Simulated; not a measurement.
# Decaying states in the gap of SrSO

Aim: relax a made-up compound, SrSO, and see how good a tunnel barrier it would be. It is built by putting S for part of the O in the SrO2 structure of space group I4/mmm, with the volume rescaled by atomic radii. The parent structure comes from the Materials Project.

Calculated with an electronic-structure code; r2SCAN DFT, plane waves, PAW files, in the first sound run; inputs show where later runs differ.

The structure was built from a prototype and need not be the compound's stable phase.

### Step 1. Starting point

It takes space group I4mm (No. 107, tetragonal). The conventional cell has a = 3.738 Å, b = 3.738 Å, c = 7.050 Å, α = 90.00°, β = 90.00°, γ = 90.00°. Nearest to Sr lie 5 S at 2.73 to 2.76 Å and 5 O at 2.73 to 2.76 Å. Nearest to S lie 1 O at 1.58 Å. O has 1 S at 1.58 Å and 5 Sr at 2.73 to 2.76 Å nearest. It derives from SrO2. S for part of the O in the SrO2 structure of space group I4/mmm. Farther neighbours and most contacts between anions are not listed.

### Step 2. Relaxing the new crystal

The substituted atoms don't fit the parent's cell, so cell and atoms relax together. A small smearing keeps the run stable in case the gap closes on the way.

Input file input.yaml:

```yaml
crystal:
  lattice:
    - [-1.8689235183, 1.8689235183, 3.5248293405]
    - [1.8689235183, -1.8689235183, 3.5248293405]
    - [1.8689235183, 1.8689235183, -3.5248293405]
  atoms:
    - { symbol: Sr, position: [0.0, 0.0, 0.0] }
    - { symbol: S, position: [0.38787762, 0.38787762, 0.0] }
    - { symbol: O, position: [0.61212238, 0.61212238, 0.0] }
kpoints:
  mp_grid: { grid: [8, 8, 8] }
scf:
  occupations: { method: gaussian, width: 0.03 }
hamiltonian:
  xc: r2scan
output:
  forces: true
  stress: true
relax:
  f_tol: 0.02
  max_steps: 60
  cell: {}
```

On the command line:

```bash
$ dft run input.yaml --threads 2 --pin off --max-ram 4096MiB --backend cpu --events-out ev --progress --plain --runs-dir out
```

Numbers of over 12 decimals in the logs are rounded to 6 here.

The log of the run:

```text
Engine: dft, x86_64-unknown-linux-gnu
Pseudopotentials: kind: paw
Pseudopotential: Sr, paw, valence charge 10, recommended cutoff 500 eV (meta_gga), Sr.paw
Pseudopotential: S, paw, valence charge 6, recommended cutoff 500 eV (meta_gga), S.paw
Pseudopotential: O, paw, valence charge 6, recommended cutoff 500 eV (meta_gga), O.paw
Functional definition: r2SCAN
  parameter k0 = 0.174
  parameter k1 = 0.065
  parameter a1 = 4.9479
  exchange = r2scan_x(k0 = k0, k1 = k1, a1 = a1)
  correlation = r2scan_c
Crystal: 3 atoms, lattice volume = 49.247 Å³
Basis set: ecut = 500 eV, 1241 PW (Γ), exchange–correlation on 144×144×144 points (64 copies of the dense FFT grid, shifted against one another)
Bands: 15, of which v1, the nominal top of the filled ones, is band 11 counted from 1 (10 counted from 0)
Symmetry: 8 space group operations
Space group: I4mm (ITA 107), of the structure as read, at distance tolerance 3.7e-5 Å
k-points: 59 of 512 (time reversal used)
Non-local potential: Sr, projectors of the file, l = 0: 3, l = 1: 2, l = 2: 2
Non-local potential: S, projectors of the file, l = 0: 2, l = 1: 2, l = 2: 2
Non-local potential: O, projectors of the file, l = 0: 2, l = 1: 2, l = 2: 1
PAW form: soft (Blöchl's): semilocal exchange-correlation on the pseudo side does not see the compensation charge
PAW frozen core: Sr, regenerated for the run's functional (the file was generated under x = pbe(κ = 0.804, μ = 0.219515), c = pbe(β = 0.066725))
PAW frozen core: S, regenerated for the run's functional (the file was generated under x = pbe(κ = 0.804, μ = 0.219515), c = pbe(β = 0.066725))
PAW frozen core: O, regenerated for the run's functional (the file was generated under x = pbe(κ = 0.804, μ = 0.219515), c = pbe(β = 0.066725))
PAW one-centre angular grid: Sr, 302 points (default); XC on 160 Gauss nodes
PAW one-centre angular grid: S, 302 points (default); XC on 160 Gauss nodes
PAW one-centre angular grid: O, 302 points (default); XC on 160 Gauss nodes
Initial density: superposition of atomic densities (neutral atoms: chi_scale 0, normalization atom), corrected by the library's trained network
Initial wavefunctions: pseudopotential atomic-orbital guess
Functional: x = r2scan, c = r2scan; τ floored in thin density (d = 2e-4 eV/Å³)
SCF iter   1: F=—  HF=-5031.434118 eV  |F-HF|=—  |Δ(HF+E_count)|=         —  Δρ=9.59e-3  dr2=4.36e-2  dr2_τ=1.32e-1  ethr=1.77e-3  ⟨swp⟩=7.1  Hψ=6654  notcnv=0
preconditioner: auto → none  [insulator: Δε(μ)=1.015 eV  Ē_g=15.776 eV  σ=0.030 eV  W_gap=1.00  n_scr=14 (ndim 8)  ℏωp=23.7 eV  f_vac=0.000  D(μ)=0.00/eV (n_scr^D=0)  ε∞_Penn≈3.3]
SCF iter   2: F=—  HF=-5031.534112 eV  |F-HF|=—  |Δ(HF+E_count)|=   1.00e-1  Δρ=5.52e-3  dr2=6.85e-3  dr2_τ=1.37e-3  ethr=1.98e-4  ⟨swp⟩=3.0  Hψ=2330  notcnv=0
SCF iter   3: F=—  HF=-5031.533731 eV  |F-HF|=—  |Δ(HF+E_count)|=   3.81e-4  Δρ=2.33e-3  dr2=2.34e-3  dr2_τ=2.47e-4  ethr=3.11e-5  ⟨swp⟩=2.0  Hψ=1430  notcnv=0
SCF iter   4: F=—  HF=-5031.533652 eV  |F-HF|=—  |Δ(HF+E_count)|=   7.90e-5  Δρ=1.01e-3  dr2=3.62e-4  dr2_τ=4.86e-5  ethr=1.06e-5  ⟨swp⟩=2.0  Hψ=1639  notcnv=0
SCF iter   5: F=—  HF=-5031.533605 eV  |F-HF|=—  |Δ(HF+E_count)|=   4.74e-5  Δρ=1.59e-4  dr2=6.60e-6  dr2_τ=4.04e-7  ethr=1.65e-6  ⟨swp⟩=2.0  Hψ=1167  notcnv=0
SCF iter   6: F=—  HF=-5031.533606 eV  |F-HF|=—  |Δ(HF+E_count)|=   1.93e-6  Δρ=3.15e-5  dr2=1.84e-7  dr2_τ=3.92e-8  ethr=3.00e-8  ⟨swp⟩=2.4  Hψ=1363  notcnv=0
SCF iter   7: F=-5031.533607 eV  HF=-5031.533607 eV  |F-HF|=1.52e-9  |Δ(HF+E_count)|=   1.68e-7  Δρ=6.44e-6  dr2=1.40e-8  dr2_τ=2.09e-9  ethr=4.55e-10  ⟨swp⟩=5.8  Hψ=3666  notcnv=0
SCF 1 converged in 7 iterations: F = -5031.533607 eV  dr2 = 1.40e-8
  greatest PAW one-centre occupation: 0.988 electrons in one spin orbital (limit 2), on the Sr atom at site 0 (counted from 0), in its partial waves of l = 0
relax step   1: F+E_penalty+E_count = -5031.53360662 eV  Δ(F+E_penalty+E_count) = +0.000e0 eV  max|allowed force component| = 2.849e0 eV/Å  Δτ_max = 0.0000 Å  P = +18.722 GPa  Ω = 49.247 Å³  (7 SCF iters, dr2 threshold 1.00e-7 eV, accepted)
Crystal: 3 atoms, lattice volume = 56.199 Å³
Basis set: ecut = 500 eV, 1405 PW (Γ), exchange–correlation on 144×144×144 points (64 copies of the dense FFT grid, shifted against one another)
Initial density: handed on by an earlier stage of this run
Initial wavefunctions: those handed on with the density
iter 1 solved again at ethr=2.40e-4 eV; its pass at ethr=3.10e-3 eV (dr2=5.28e-2 eV) is discarded
SCF iter   1: F=—  HF=-5031.602045 eV  |F-HF|=—  |Δ(HF+E_count)|=         —  Δρ=9.26e-3  dr2=5.44e-2  dr2_τ=1.76e-1  ethr=2.40e-4  ⟨swp⟩=1.5  Hψ=6488  notcnv=0
automatic band count: iteration 1 solves 14 bands in place of 15: the levels show a gap, and the empty bands left out lie too high to hold charge; the band table lists the bands solved (type scf.n_extra_bands for more)
preconditioner: auto → none  [insulator: Δε(μ)=1.497 eV  Ē_g=14.703 eV  σ=0.030 eV  W_gap=1.00  n_scr=14 (ndim 8)  ℏωp=22.2 eV  f_vac=0.010  D(μ)=0.00/eV (n_scr^D=0)  ε∞_Penn≈3.3]
SCF iter   2: F=—  HF=-5031.949889 eV  |F-HF|=—  |Δ(HF+E_count)|=   3.48e-1  Δρ=9.67e-3  dr2=4.27e-2  dr2_τ=5.96e-3  ethr=2.40e-4  ⟨swp⟩=3.2  Hψ=1839  notcnv=0
SCF iter   3: F=—  HF=-5031.941033 eV  |F-HF|=—  |Δ(HF+E_count)|=   8.86e-3  Δρ=2.77e-3  dr2=2.94e-3  dr2_τ=1.62e-4  ethr=1.94e-4  ⟨swp⟩=2.4  Hψ=1312  notcnv=0
SCF iter   4: F=—  HF=-5031.941495 eV  |F-HF|=—  |Δ(HF+E_count)|=   4.63e-4  Δρ=9.56e-4  dr2=4.02e-4  dr2_τ=4.64e-5  ethr=1.33e-5  ⟨swp⟩=2.0  Hψ=1641  notcnv=0
SCF iter   5: F=—  HF=-5031.941425 eV  |F-HF|=—  |Δ(HF+E_count)|=   7.00e-5  Δρ=3.99e-4  dr2=5.48e-5  dr2_τ=5.70e-6  ethr=1.83e-6  ⟨swp⟩=2.0  Hψ=1132  notcnv=0
SCF iter   6: F=—  HF=-5031.941428 eV  |F-HF|=—  |Δ(HF+E_count)|=   2.15e-6  Δρ=1.77e-4  dr2=1.58e-5  dr2_τ=2.39e-6  ethr=2.49e-7  ⟨swp⟩=2.0  Hψ=1475  notcnv=0
SCF iter   7: F=—  HF=-5031.941425 eV  |F-HF|=—  |Δ(HF+E_count)|=   2.92e-6  Δρ=5.80e-5  dr2=1.68e-6  dr2_τ=7.66e-8  ethr=7.19e-8  ⟨swp⟩=2.6  Hψ=1390  notcnv=0
SCF iter   8: F=-5031.941424 eV  HF=-5031.941424 eV  |F-HF|=3.77e-8  |Δ(HF+E_count)|=   2.96e-7  Δρ=1.17e-5  dr2=6.34e-8  dr2_τ=3.94e-9  ethr=1.36e-9  ⟨swp⟩=5.2  Hψ=3378  notcnv=0
SCF 2 converged in 8 iterations: F = -5031.941424 eV  dr2 = 6.34e-8
relax step   2: F+E_penalty+E_count = -5031.94142428 eV  Δ(F+E_penalty+E_count) = -4.078e-1 eV  max|allowed force component| = 2.034e0 eV/Å  Δτ_max = 0.0160 Å  P = +5.737 GPa  Ω = 56.199 Å³  energy of the carried Pulay correction = -1.804e-3 eV  (8 SCF iters, dr2 threshold 3.00e-7 eV, accepted)
Crystal: 3 atoms, lattice volume = 58.524 Å³
[...]
relax step   5: F+E_penalty+E_count = -5032.05353167 eV  Δ(F+E_penalty+E_count) = -5.065e-3 eV  max|allowed force component| = 1.851e-1 eV/Å  Δτ_max = 0.0298 Å  P = -0.282 GPa  Ω = 59.645 Å³  energy of the carried Pulay correction = -2.613e-3 eV  (6 SCF iters, dr2 threshold 3.00e-7 eV, accepted)
relax step   6: F+E_penalty+E_count = -5032.05486095 eV  Δ(F+E_penalty+E_count) = -1.329e-3 eV  max|allowed force component| = 1.756e-1 eV/Å  Δτ_max = 0.0054 Å  P = -0.366 GPa  Ω = 59.780 Å³  energy of the carried Pulay correction = -2.644e-3 eV  (5 SCF iters, dr2 threshold 3.00e-7 eV, accepted)
relax step   7: F+E_penalty+E_count = -5032.05794157 eV  Δ(F+E_penalty+E_count) = -3.081e-3 eV  max|allowed force component| = 1.571e-1 eV/Å  Δτ_max = 0.0114 Å  P = -0.414 GPa  Ω = 59.922 Å³  energy of the carried Pulay correction = -2.676e-3 eV  (5 SCF iters, dr2 threshold 3.00e-7 eV, accepted)
relax step   8: F+E_penalty+E_count = -5032.06095210 eV  Δ(F+E_penalty+E_count) = -3.011e-3 eV  max|allowed force component| = 1.481e-1 eV/Å  Δτ_max = 0.0098 Å  P = -0.438 GPa  Ω = 60.021 Å³  energy of the carried Pulay correction = -2.699e-3 eV  (6 SCF iters, dr2 threshold 3.00e-7 eV, accepted)
relax step   9: F+E_penalty+E_count = -5032.07825590 eV  Δ(F+E_penalty+E_count) = -1.730e-2 eV  max|allowed force component| = 1.106e0 eV/Å  Δτ_max = 0.1952 Å  P = +1.101 GPa  Ω = 60.785 Å³  energy of the carried Pulay correction = -2.870e-3 eV  (7 SCF iters, dr2 threshold 3.00e-7 eV, accepted)
relax step  10: F+E_penalty+E_count = -5032.08618118 eV  Δ(F+E_penalty+E_count) = -7.925e-3 eV  max|allowed force component| = 2.891e-1 eV/Å  Δτ_max = 0.1317 Å  P = +0.574 GPa  Ω = 59.831 Å³  energy of the carried Pulay correction = -2.656e-3 eV  (7 SCF iters, dr2 threshold 3.00e-7 eV, accepted)
relax step  11: F+E_penalty+E_count = -5032.10583737 eV  Δ(F+E_penalty+E_count) = -1.966e-2 eV  max|allowed force component| = 1.703e-1 eV/Å  Δτ_max = 0.0606 Å  P = -0.326 GPa  Ω = 61.382 Å³  energy of the carried Pulay correction = -3.003e-3 eV  (6 SCF iters, dr2 threshold 3.00e-7 eV, accepted)
relax step  12: F+E_penalty+E_count = -5032.11264009 eV  Δ(F+E_penalty+E_count) = -6.803e-3 eV  max|allowed force component| = 3.285e-2 eV/Å  Δτ_max = 0.0436 Å  P = +0.119 GPa  Ω = 62.102 Å³  energy of the carried Pulay correction = -3.161e-3 eV  (6 SCF iters, dr2 threshold 3.00e-7 eV, accepted)
relax step  13: F+E_penalty+E_count = -5032.11276854 eV  Δ(F+E_penalty+E_count) = -1.284e-4 eV  max|allowed force component| = 9.975e-3 eV/Å  Δτ_max = 0.0023 Å  P = +0.037 GPa  Ω = 62.138 Å³  energy of the carried Pulay correction = -3.168e-3 eV  (5 SCF iters, dr2 threshold 7.03e-8 eV, accepted)
relax step  14: F+E_penalty+E_count = -5032.11277491 eV  Δ(F+E_penalty+E_count) = -6.366e-6 eV  max|allowed force component| = 1.810e-4 eV/Å  Δτ_max = 0.0006 Å  P = +0.000 GPa  Ω = 62.166 Å³  energy of the carried Pulay correction = -3.174e-3 eV  (5 SCF iters, dr2 threshold 6.26e-9 eV, accepted)
relax step  15: F+E_penalty+E_count = -5032.11924289 eV  Δ(F+E_penalty+E_count) = -6.468e-3 eV  max|allowed force component| = 1.023e-3 eV/Å  Δτ_max = 0.0000 Å  P = +0.138 GPa  Ω = 62.166 Å³  stress off target by 1.88e-1 GPa  SCF on the basis re-selected at this cell (its energy is not comparable with the rows above)  (7 SCF iters)
relax step  16: F+E_penalty+E_count = -5032.11934906 eV  Δ(F+E_penalty+E_count) = -1.062e-4 eV  max|allowed force component| = 2.095e-3 eV/Å  Δτ_max = 0.0033 Å  P = +0.032 GPa  Ω = 62.391 Å³  energy of the carried Pulay correction = -4.419e-5 eV  (5 SCF iters, dr2 threshold 8.87e-8 eV, accepted)
iter 1 solved again at ethr=1.46e-6 eV; its pass at ethr=3.10e-3 eV (dr2=3.21e-4 eV) is discarded
SCF iter   1: F=—  HF=-5032.119386 eV  |F-HF|=—  |Δ(HF+E_count)|=         —  Δρ=4.60e-5  dr2=4.77e-8  dr2_τ=1.71e-8  ethr=1.46e-6  ⟨swp⟩=3.5  Hψ=9211  notcnv=0
eigensolver tolerance schedule: the retry pair's looser diagonalisation over-reported the residual by 6727.36 of it (diagonalisation noise at an unbounded share of the residual, at the tolerance the schedule requests for it); recorded, not acted on — ethr = c·dr2/N_el stays at c = 1.0e-1
preconditioner: auto → none  [insulator: Δε(μ)=1.447 eV  Ē_g=14.840 eV  σ=0.030 eV  W_gap=1.00  n_scr=14 (ndim 8)  ℏωp=21.0 eV  f_vac=0.015  D(μ)=0.00/eV (n_scr^D=0)  ε∞_Penn≈3.0]
SCF iter   2: F=—  HF=-5032.119393 eV  |F-HF|=—  |Δ(HF+E_count)|=   6.60e-6  Δρ=2.31e-5  dr2=1.38e-8  dr2_τ=1.58e-7  ethr=2.17e-10  ⟨swp⟩=3.5  Hψ=2097  notcnv=0
SCF iter   3: F=—  HF=-5032.119393 eV  |F-HF|=—  |Δ(HF+E_count)|=   6.80e-7  Δρ=9.49e-6  dr2=5.24e-9  dr2_τ=2.56e-8  ethr=6.26e-11  ⟨swp⟩=2.0  Hψ=1475  notcnv=0
SCF iter   4: F=—  HF=-5032.119393 eV  |F-HF|=—  |Δ(HF+E_count)|=   1.38e-7  Δρ=1.70e-6  dr2=1.68e-9  dr2_τ=4.48e-10  ethr=2.38e-11  ⟨swp⟩=2.0  Hψ=1475  notcnv=0
SCF iter   5: F=—  HF=-5032.119393 eV  |F-HF|=—  |Δ(HF+E_count)|=   1.20e-9  Δρ=3.76e-7  dr2=7.43e-11  dr2_τ=1.36e-11  ethr=7.61e-12  ⟨swp⟩=2.0  Hψ=1177  notcnv=0
SCF iter   6: F=-5032.119393 eV  HF=-5032.119393 eV  |F-HF|=9.09e-13  |Δ(HF+E_count)|=  3.82e-11  Δρ=9.21e-8  dr2=2.50e-12  dr2_τ=1.74e-12  ethr=1.00e-12  ⟨swp⟩=7.0  Hψ=4530  notcnv=0
SCF 17 converged in 6 iterations: F = -5032.119393 eV  dr2 = 2.50e-12
relax step  17: F+E_penalty+E_count = -5032.11939337 eV  Δ(F+E_penalty+E_count) = -4.432e-5 eV  max|allowed force component| = 2.117e-3 eV/Å  Δτ_max = 0.0000 Å  P = +0.031 GPa  Ω = 62.391 Å³  stress off target by 3.57e-2 GPa  SCF on the basis re-selected at this cell (its energy is not comparable with the rows above)  (6 SCF iters)
basis re-selected at this cell: Δ(F+E_penalty+E_count) = -4.432e-5 eV, ΔP = -0.001 GPa vs the last step (what re-selecting the basis moved, of the pressure what is left beyond the Pulay correction that the steps carried, after the strain that the cell walked since its last selection, with what the two solves' SCF thresholds leave and, on support functions, any second-order correction that the steps lacked; it is no m [...]
SCF converged after 6 iterations
Free energy (F): -5032.119393 eV
Harris-Foulkes:  -5032.119393 eV  (|F-HF|=9.09e-13)
Internal energy: -5032.119393 eV  (E = F + TS)
E sigma→0 (E₀):  -5032.119393 eV
Fermi energy:    7.574363 eV
--- Per-component energies (eV) ---
  E_band       = -126.452365
  E_kinetic    = 530.442203
  E_local      = -1181.648561  (includes V_loc(G=0)·N_el)
  E_nonlocal   = 276.631304
  E_hartree    = 344.997590
  E_xc         = -329.727618
  E_vxc        = -379.958818  (∫ρ·V_xc dr)
  E_paw        = -3484.743190  (= ΣΔE_a)
  E_vpaw       = -83.133627  (= ΣTr[D̂ρ^β])
  E_aug_tail   = 0.001008  (compensation charges beyond the density's cutoff)
  E_vtau       = 21.218944  (kinetic-family band-sum trace: ∫τ·v_τ [+ j·A + Jᵃ·Aᵃ] dr)
  E_ewald      = -1187.784386
  E_core_change = -0.287744  (= ΣΔE_core)
  E_smearing   = -0.000000  (= −TS)
  E_closure    = 0.000000  (closes the sum)
  Σ components = -5032.119393   (vs F -5032.119393, Δ=0.00e0)
--- Forces (eV/Å), atoms counted from 1 ---
  atom   1  Sr    -0.00000000     0.00000000     0.00008624
  atom   2  S      0.00000000     0.00000000    -0.00213205
  atom   3  O     -0.00000000     0.00000000     0.00200000
  max |Σ_I F_I| component: 4.58e-5 eV/Å
--- Stress (GPa, compression-positive) ---
        0.029259      -0.000000       0.000000
       -0.000000       0.029259       0.000000
        0.000000       0.000000       0.035693
  P = ⅓ Tr σ = 0.0314 GPa (0.314 kbar)
--- Relaxed structure (15 steps of the walk, 15 accepted, 2 SCFs on fresh bases) ---
  F+E_penalty+E_count = -5032.11939337 eV   max|allowed force component| = 2.117e-3 eV/Å   (the final SCF, on the basis selected at the relaxed cell)
  cell:  # Å, volume = 62.3913 Å³
    - [-2.076556, 2.076556, 3.617236]
    - [2.076556, -2.076556, 3.617236]
    - [2.076556, 2.076556, -3.617236]
  atoms:
    - { symbol: Sr, position: [-0.038367, -0.038367, 0] }
    - { symbol: S, position: [0.403546, 0.403546, 0] }
    - { symbol: O, position: [0.634821, 0.634821, 0] }
```

Wall time 56 s (2 threads of Intel Xeon Platinum 8488C (Sapphire Rapids), shared host); peak memory 0.67 GiB.

The steps of the relaxation:

```csv
step,energy less that of the first step (eV),largest force component (eV/Å),pressure (GPa),volume (Å³)
1,0.0000,2.8487,18.72,49.25
2,-0.4078,2.0342,5.74,56.20
3,-0.5020,0.5924,1.39,58.52
4,-0.5149,0.1148,0.07,59.36
5,-0.5199,0.1851,-0.28,59.64
6,-0.5213,0.1756,-0.37,59.78
7,-0.5243,0.1571,-0.41,59.92
8,-0.5273,0.1481,-0.44,60.02
9,-0.5446,1.1064,1.10,60.79
10,-0.5526,0.2891,0.57,59.83
11,-0.5722,0.1703,-0.33,61.38
12,-0.5790,0.0328,0.12,62.10
13,-0.5792,0.0100,0.04,62.14
14,-0.5792,0.0002,0.00,62.17
15*,-0.5856,0.0010,0.14,62.17
16,-0.5857,0.0021,0.03,62.39
17*,-0.5858,0.0021,0.03,62.39
```

Relaxation steps marked * repeat the geometry before them on a plane-wave basis chosen anew for their cell, so energy and pressure can jump there.

Forces are held to the 8 operations that the run works with; a distortion that breaks them can't arise in this run.

```
conventional cell, symmetrised  before  after   change
                         a (Å)   3.738  4.153  +11.1 %
                         b (Å)   3.738  4.153  +11.1 %
                         c (Å)   7.050  7.234   +2.6 %
              volume (Å³/atom)   16.42  20.80  +26.7 %
```

The atoms that moved most (Å, as changes of fractional coordinates times the final cell):

| atom | dx | dy | dz | length |
| --- | --- | --- | --- | --- |
| Sr1 | 0.000 | 0.000 | -0.278 | 0.278 |
| O3 | 0.000 | 0.000 | 0.164 | 0.164 |
| S2 | 0.000 | 0.000 | 0.113 | 0.113 |

Final coordinates:

```xyz
3
Lattice="-2.0766 2.0766 3.6172 2.0766 -2.0766 3.6172 2.0766 2.0766 -3.6172" Properties=species:S:1:pos:R:3 pbc="T T T"
Sr    0.0000    0.0000   -0.2776
S     0.0000    0.0000    2.9194
O     0.0000    0.0000    4.5926
```

Numbers from this step:

* free energy: -5032.1194 eV
* Fermi energy: 7.574 eV
* pressure: 0.03140 GPa

The largest force component on a free atom ends at 0.0021 eV/Å.

(Part 1 of 4 ends here.)

[Logs are printed without paths, hosts, clocks, repeated set-up lines and the standing remarks that a program may print on its own settings, such as how far it seeks lower states.]

[Hosts, paths, dates, database ids (printed as entryN), source tags and the programs' standing remarks are cut or masked in the printed files.]
